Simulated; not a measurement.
# What other settings do to the phonons of (CaO)1(YN)3 [001] superlattice, started as rocksalt type, part 2 of 2

Which inputs matter for the phonons of (CaO)1(YN)3 [001] superlattice, started as rocksalt type, and which break the run?

DFT PBEsol, scalar-relativistic, plane waves, PAW.

So far: The starting structure; Zone-centre response.

The structure was built from a prototype and need not be the compound's stable phase.

## 2. Zone-centre response (continued)

Without the LO-TO term. Patterns of degenerate modes are one choice out of their space. Modes at Γ, with each element's share of the kinetic energy:

```
mode  frequency (cm⁻¹)  symmetry  Ca %  N %  O %  Y %
   1               0.0  acoustic    11   12    4   73
   2               0.0  acoustic    11   12    4   73
   3               0.0  acoustic    11   12    4   73
   4             121.0        Eg     0    2    0   98
   5             121.0        Eg     0    2    0   98
   6             138.7        Eu    26    0    6   67
   7             138.7        Eu    26    0    6   67
   8             167.9        Eu    21   24    7   48
   9             167.9        Eu    21   24    7   48
  10             187.9       A1g     0    8    0   92
  11             194.7       A2u     0   29   36   35
  12             205.4        Eu    32   59    0    9
  13             205.4        Eu    32   59    0    9
  14             218.6       A2u    18    4   14   64
  15             247.3        Eg     0   98    0    2
  16             247.3        Eg     0   98    0    2
  17             280.6       A2u    62   19    1   18
  18             283.9        Eu    10   11   78    0
  19             283.9        Eu    10   11   78    0
  20             286.9        Eu     0   94    4    2
  21             286.9        Eu     0   94    4    2
  22             431.4       A2u     3   72   22    3
  23             510.6       A2u     6   65   23    6
  24             529.9       A1g     0   92    0    8
```

Displacements in mode 5 (121.0 cm⁻¹), the largest set to 1:
```
Ca1  0.00  0.00  0.00
N2   0.32  0.05  0.00
N3   0.00  0.00  0.00
N4  -0.32 -0.05  0.00
O5   0.00  0.00  0.00
Y6   1.00  0.17  0.00
Y7   0.00  0.00  0.00
Y8  -1.00 -0.17  0.00
```

Displacements in mode 11 (194.7 cm⁻¹), the largest set to 1:
```
Ca1  0.00  0.00  0.05
N2   0.00  0.00  0.46
N3   0.00  0.00  0.70
N4   0.00  0.00  0.46
O5   0.00  0.00  1.00
Y6   0.00  0.00 -0.29
Y7   0.00  0.00  0.12
Y8   0.00  0.00 -0.29
```

Before it was imposed, the acoustic sum rule was missed by 1.2e-4 eV/Å² and the charge sum rule by 0.018 e. Small misses are needed for a sound result but don't prove that mesh and cutoff are converged. The lowest optical mode is real, 121 cm⁻¹.

The log warns of the k mesh: “the force constants stand on the 12×12×4 k-mesh, whose period is 9.83 times the interband length at k = (0.0000, 0.0000, 0.0000), direct gap 0.290 eV, under 14: take them and everything formed from them as unconverged”.

## 3. Test: a supercell key

The change under test: a supercell key. Against the base run the input also has no field response and a cap on SCF iterations.

Input file input.yaml:

```yaml
crystal:
  lattice:
    - [2.4188028284, 2.4188028284, 0.0]
    - [-2.4188028284, 2.4188028284, 0.0]
    - [0.0, 0.0, 9.685601662]
  atoms:
    - { symbol: Ca, position: [0.0, 0.0, 0.0] }
    - { symbol: "N", position: [1.0, 0.0, 0.2520368508] }
    - { symbol: "N", position: [0.5, 0.5, 0.5] }
    - { symbol: "N", position: [1.0, 0.0, 0.7479631492] }
    - { symbol: O, position: [0.5, 0.5, 0.0] }
    - { symbol: "Y", position: [0.5, 0.5, 0.2498251124] }
    - { symbol: "Y", position: [0.0, 0.0, 0.5] }
    - { symbol: "Y", position: [0.5, 0.5, 0.7501748876] }
kpoints:
  mp_grid: { grid: [12, 12, 4] }
hamiltonian:
  xc: pbesol
scf:
  occupations: { method: fixed }
  max_iter: 100
output:
  eigenvalues: true
phonons:
  method: dfpt
  supercell: [2, 2, 2]
```

Started as:

```
> dft run input.yaml --threads 8 --pin off --max-ram 14336MiB --backend cpu --events-out ev --progress --plain --runs-dir out
```

Numbers of over 12 decimals in the logs are rounded to 6 here.

What it wrote:

```text
Error: invalid value for `phonons.supercell`: set with method: dfpt — a finite-displacement knob: the key is read under method: fd alone, which displaces atoms in that supercell; dfpt displaces nothing. How far the force constants reach is set under fd by supercell's repeats or qmesh's divisions, and under dfpt by the divisions of qmesh, the mesh of wave vectors that it solves, the costly one; without qmesh dfpt forms no density of states and no thermodynamic sums. Remove supercell
```

Wall time 0.02 s (8 threads of Intel Xeon Platinum 8488C (Sapphire Rapids), shared host); peak memory 0.04 GiB.

The input was rejected at the start.

The program's message: “Error: invalid value for `phonons.supercell`: set with method: dfpt — a finite-displacement knob: the key is read under method: fd alone, which displaces atoms in that supercell; dfpt displaces nothin …”

The fault put into the input: a supercell asked of linear response.

## 4. Outcome

```json
{"highest optical mode at the zone centre (no LO-TO term), base": "530 cm⁻¹", "lowest optical zone-centre mode, base": "121 cm⁻¹"}
```

**Reading.** With a supercell key the run was refused at the start: a supercell asked of linear response. With the field response the log warns that the k mesh is coarse for the force constants too, so the frequencies may not be converged. In at least one run the field response is not settled by the k meshes in reach, so its dielectric tensor, Born charges and longitudinal modes are rough. The starting cell was built on a prototype and not taken from a measurement, so the phase need not exist. These are harmonic frequencies at zero temperature: anharmonic shifts, linewidths and thermal expansion are left out.

[Logs are printed without paths, hosts, clocks, repeated set-up lines and the standing remarks that a program may print on its own settings, such as how far it seeks lower states.]

[Hosts, paths, dates, database ids (printed as entryN), source tags and the programs' standing remarks are cut or masked in the printed files.]
